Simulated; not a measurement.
# Li2V in the C11b ordering: lattice stability ahead of a resistivity run, part 4 of 4

The plan: relax Li2V in the C11b ordering, check its phonons, and, if the lattice is stable, compute its Eliashberg function and ρ(T).

DFT PBE, scalar-relativistic, plane waves, PAW.

So far, highest frequency, solved or plainly interpolated (cm⁻¹): step 5 (phonons: q 2×2×2, k 6×6×6) 484. Also lowest on path (cm⁻¹): step 5 -170. The relaxed cell has a = 2.457, c = 14.825 Å (conventional setting).

The structure was built from a prototype and need not be the compound's stable phase.

### 6. Lattice stability: q 3×3×3, k 9×9×9

An imaginary mode on so few k-points may come from the sampling, so the phonons are repeated with another q and k mesh.

input.yaml

```yaml
crystal:
  lattice:
    - [2.4574330903, 0.0, 1.2234e-06]
    - [0.0, 2.4574330903, 1.2234e-06]
    - [1.2287128548, 1.2287128548, 7.4125675308]
  atoms:
    - { symbol: V, position: [0.0, 0.0, 0.0] }
    - { symbol: Li, position: [0.6626226642, 0.6626226642, 0.6747546716] }
    - { symbol: Li, position: [0.3373773358, 0.3373773358, 0.3252453284] }
kpoints:
  mp_grid: { grid: [9, 9, 9] }
hamiltonian:
  xc: pbe
scf:
  occupations: { method: methfessel_paxton, width: 0.2 }
output:
  eigenvalues: true
phonons:
  method: dfpt
  qmesh: [3, 3, 3]
  temperatures: { t_max: 1000, t_step: 50 }
  qpath:
    path:
      - [[0.0, 0.0, 0.0], [0.5, 0.5, 0.5], [0.5, 0.5, 0.75], [0.5, 0.0, 0.5], [0.0, 0.0, 0.0], [0.0, 0.0, 0.5], [0.4862616, 0.0, 0.7431308]]
      - [[0.5137384, 0.0, 0.2568692], [0.0, 0.0, 0.0]]
      - [[0.5, 0.5, 0.5], [0.5137384, 0.4862616, 0.5]]
      - [[0.4862616, 0.4862616, 0.9862616], [0.0, 0.0, 0.5]]
    npoints: 10
```

On the command line:

```
$ dft run input.yaml --threads 4 --pin off --max-ram 8192MiB --backend cpu --events-out ev --progress --plain --runs-dir out
```

Numbers of over 12 decimals in the logs are rounded to 6 here.

Output:

```text
[...]
Crystal: 3 atoms, lattice volume = 44.764 Å³
Basis set: ecut = 420 eV, 825 PW (Γ), exchange–correlation on 36×36×108 points (8 copies of the dense FFT grid, shifted against one another)
Bands: 14, of which v1, the nominal top of the filled ones, is band 10 counted from 1 (9 counted from 0)
Symmetry: 16 space group operations
k-points: 205 of 729 (irreducible under 4 space group operations)
[...]
SCF iter   1: F=—  HF=-3320.705468 eV  |F-HF|=—  |Δ(HF+E_count)|=         —  Δρ=1.32e-2  dr2=2.67e-1  ethr=1.77e-3  ⟨swp⟩=3.4  Hψ=12063  notcnv=0
[...]
SCF iter  10: F=-3320.686972 eV  HF=-3320.686972 eV  |F-HF|=0.00e0  |Δ(HF+E_count)|=  4.09e-12  S|Δr|=    0.00e0  Δρ=4.87e-8  dr2=1.42e-12  ethr=1.00e-12  ⟨swp⟩=3.9  Hψ=11054  notcnv=0
SCF 1 converged in 10 iterations: F = -3320.686972 eV  dr2 = 1.42e-12
[...]
SCF converged after 10 iterations
[...]
Free energy (F): -3320.686972 eV
[...]
Internal energy: -3320.672323 eV  (E = F + TS)
E sigma→0 (E₀):  -3320.683310 eV
Entropy (-TS):   -0.014649 eV (-4.883 meV/atom)
Fermi energy:    6.238180 eV
[...]
--- Band table (eV; the first three rows and the last of 205) ---
  k-point 0: bands = [... 6 lower, 1.0712, 3.4486, 4.2403, 4.4256, 5.3305, 8.6283, 8.6283, 9.6859]
  k-point 1: bands = [... 6 lower, 1.0782, 3.3684, 4.3247, 4.4256, 5.3460, 8.6283, 8.6283, 9.6859]
  k-point 2: bands = [... 6 lower, 1.0965, 3.2099, 4.4256, 4.4882, 5.3925, 8.6284, 8.6284, 9.6859]
  k-point 204: bands = [... 6 lower, 3.4649, 5.7700, 5.9300, 7.8395, 10.1732, 10.3931, 11.0670, 11.1186]
[...]
ASR residual: 1.022e-5 → 0.000e0 eV/Å²; symmetrization residual: 1.128e-6 eV/Å²
[...]
ASR residual per site (eV/Å²): 1.02e-5 5.78e-6 5.78e-6
  Γ frequencies (cm⁻¹): 0.00 0.00 0.00 139.52 139.52 146.83 146.83 294.60 344.17
--- Phonons (arbitrary-q DFPT): 10 irreducible q on the 3×3×3 mesh ---
[...]
interpolated dispersion: 94 rows × 9 modes
[...]
```

It took 4.8 min on 4 threads of Intel Xeon Platinum 8375C at 2.90GHz (Ice Lake), shared host; peak memory 1.4 GiB; 19 min of CPU time.

Numbers from this step:

```
share of imaginary modes in the plain interpolation between solved wavevectors : 0.0965
highest frequency, solved or plainly interpolated                              : 489.2 cm⁻¹
```

Solved on the 3×3×3 mesh alone; all other wavevectors are interpolated. The phonon branches at the labelled points (cm⁻¹):

```
     point  branch 1  branch 2  branch 3  branch 4  branch 5  branch 6  branch 7  branch 8  branch 9
         Γ         0         0         0       140       140       147       147       295       344
   halfway       -43        89       115       247       288       321       341       344       375
         X       105       107       125       198       214       457       462       466       469
   halfway       105       106       123       198       215       457       461       467       468
         P       106       106       122       198       216       459       459       468       468
   halfway       -87       121       127       236       241       327       327       473       477
         N      -163       -56        -6       125       146       265       270       483       488
   halfway      -118        90        95       104       118       266       317       351       369
         Γ         0         0         0       140       140       147       147       295       344
   halfway        18        18        63       130       130       154       154       278       354
         M        26        26        93       124       124       158       158       261       361
   halfway      -117        73        88       106       113       250       326       344       365
         S      -163       -55        -9       123       145       265       271       481       489
jump to S0      -163       -55        -9       123       145       265       271       481       489
   halfway      -120        96        97        98       119       269       314       358       375
         Γ         0         0         0       140       140       147       147       295       344
 jump to X       105       107       125       198       214       457       462       466       469
   halfway       105       107       125       198       214       457       462       466       469
         R       105       106       125       198       214       456       462       466       468
 jump to G       105       106       125       198       214       456       462       466       468
   halfway       -56       -18        83       220       299       322       328       332       372
         M        26        26        93       124       124       158       158       261       361
```

The phonon branches as a text plot (rows in cm⁻¹; labels by their first letter):

```
    476 |         *************              ***      **
    448 |       *******       *             *   *     ****
    421 |      **      *       *           **    *      ***
    394 |      **              *                 *       *
    367 |     **                *     *** **      *       **  ***
    340 |******         *       ******   **        ***     ***
    313 |    **                ***        ***    **        **
    286 |*******         *   **  *****       * **  ***    ***
    258 |   *** *        ********     **************     *  *****
    231 |   *  ***    ***                *             **  ***
    204 |  **    *******  *       *     *           * *****   *
    177 |  *                           **                     **
    150 |**     **        *****   ********   ****   **         **
    123 |     **  *****************  **************** **        *
     95 |    **********        ***    **  ***     **  ******    *
     68 |  ***  *      *       * **     *****   ** **   **  ****
     41 | **                  *   ** * *        *   **   **  * *
     14 | *                  *     * **      * *     *         **
    -13 |* *   *            * *    **  *      *            ** *
    -40 |   ***              *    *     *    *      **    *  *
    -68 |                   *            *    **   *       **
    -95 |               *        *
   -122 |                *     **         **      *
   -149 |                 *****             ******
         Γ         X P      N       Γ M      S|S     R|G        M
```

Lowest modes at the softest wavevector of the mesh. Modes at q = (0.000, 0.333, -0.333), with each element's share of the kinetic energy (negative means imaginary):

```
mode  frequency (cm⁻¹)  V %  Li %
   1            -144.5   93     7
   2              58.2    0   100
   3              71.2    7    93
   4              85.8   94     6
   5             125.8   98     2
   6             248.6    2    98
```

Displacements in mode 1 (-144.5 cm⁻¹), the largest set to 1, in the home cell (x, y, z of the real part, then of the imaginary part):
```
V1   1.00  0.00  0.00  0.00  0.00  0.00
Li2  0.27  0.00  0.00 -0.46  0.00  0.00
Li3  0.27  0.00  0.00  0.46  0.00  0.00
```

Displacements in mode 5 (125.8 cm⁻¹), the largest set to 1, in the home cell (x, y, z of the real part, then of the imaginary part):
```
V1   0.00  1.00  0.00  0.00  0.00  0.00
Li2  0.00  0.02  0.26  0.00 -0.04  0.15
Li3  0.00  0.02  0.26  0.00  0.04 -0.15
```

The modes has structure finer than the step of the table below, so its rows give means over 20 cm⁻¹, whole bins alone (the curve runs from -172 to 514 cm⁻¹). Peaks (cm⁻¹: height): Li 142.6: 0.0110, 254.8: 0.0376, 310.9: 0.0222, 358.4: 0.0158, 401.5: 0.0182, 431.7: 0.0195, 466.3: 0.0285; V -94.8: 0.00728, 121.0: 0.0335.

Phonopy on the run's constants, 21x21x7 mesh, Gaussian sigma 4.9 cm⁻¹. Table of modes by wavenumber; means over each step; values in 1/cm⁻¹/cell:

```
wavenumber (cm⁻¹)       Li        V
             -160   5.5e-5  0.00421
             -140   1.7e-4  0.00642
             -120   2.1e-4  0.00633
             -100   2.3e-4  0.00601
              -80   2.3e-4  0.00567
              -60   6.5e-4  0.00633
              -40   7.4e-4  0.00440
              -20   2.0e-4  0.00118
                0   3.4e-4   3.9e-4
               20   8.7e-4  0.00102
               40  0.00224  0.00565
               60  0.00430  0.00972
               80  0.00489   0.0150
              100  0.00445   0.0236
              120  0.00716   0.0313
              140   0.0100   0.0156
              160  0.00752  0.00135
              180  0.00597   2.8e-4
              200   0.0146   3.7e-4
              220   0.0186   4.9e-4
              240   0.0241   8.6e-4
              260   0.0299  0.00132
              280   0.0195  0.00102
              300   0.0141   4.5e-4
              320   0.0157   3.7e-4
              340   0.0127   2.8e-4
              360   0.0133   1.5e-4
              380  0.00663   1.8e-5
              400   0.0134   2.6e-5
              420  0.00913   1.6e-5
              440   0.0160   2.6e-5
              460   0.0238   3.4e-5
              480   0.0172   2.6e-5
              500  0.00107   5.3e-7
```

No LO-TO term; unit eigenvectors of the mass-weighted matrix. The modes at Γ (shares of kinetic energy by element, %):

```
mode  frequency (cm⁻¹)  symmetry  V %  Li %
   1               0.0   unnamed   79    21
   2               0.0   unnamed   79    21
   3               0.0   unnamed   79    21
   4             139.5        Eg    0   100
   5             139.5        Eg    0   100
   6             146.8        Eu   21    79
   7             146.8        Eu   21    79
   8             294.6       A2u   21    79
   9             344.2       A1g    0   100
```

Displacements in mode 5 (139.5 cm⁻¹), the largest set to 1:
```
V1   0.00  0.00  0.00
Li2 -0.12 -1.00  0.00
Li3  0.12  1.00  0.00
```

Displacements in mode 6 (146.8 cm⁻¹), the largest set to 1:
```
V1  -0.25 -0.27  0.00
Li2  0.93  1.00  0.00
Li3  0.93  1.00  0.00
```

Among the solved wavevectors the lowest mode, translations apart, is -144 cm⁻¹, imaginary.

### 7. Results

```json
{
  "phonon run of the rows without a label of their own": "PBE, q 3×3×3, k 9×9×9",
  "softest mode on the q mesh": "-144 cm⁻¹ at q = (0, 0.333, -0.333)",
  "highest frequency, solved or plainly interpolated": "489 cm⁻¹"
}
```

What this shows: The lattice is dynamically unstable at this level: a mode at q = (0, 0.333, -0.333) is imaginary, 144i cm⁻¹, so no harmonic coupling constant or resistivity is defined for this structure. These meshes are coarse, and single modes of a metal can move by tens of cm⁻¹ with the k mesh. The coarser mesh found an imaginary mode at another wavevector, which this mesh lacks. The phonon runs are not spin-polarised. The structure was built by hand as an ordered model, and its stability against other phases was not tested.

[Logs are printed without paths, hosts, clocks, repeated set-up lines and the standing remarks that a program may print on its own settings, such as how far it seeks lower states.]

[Hosts, paths, dates, database ids (printed as entryN), source tags and the programs' standing remarks are cut or masked in the printed files.]
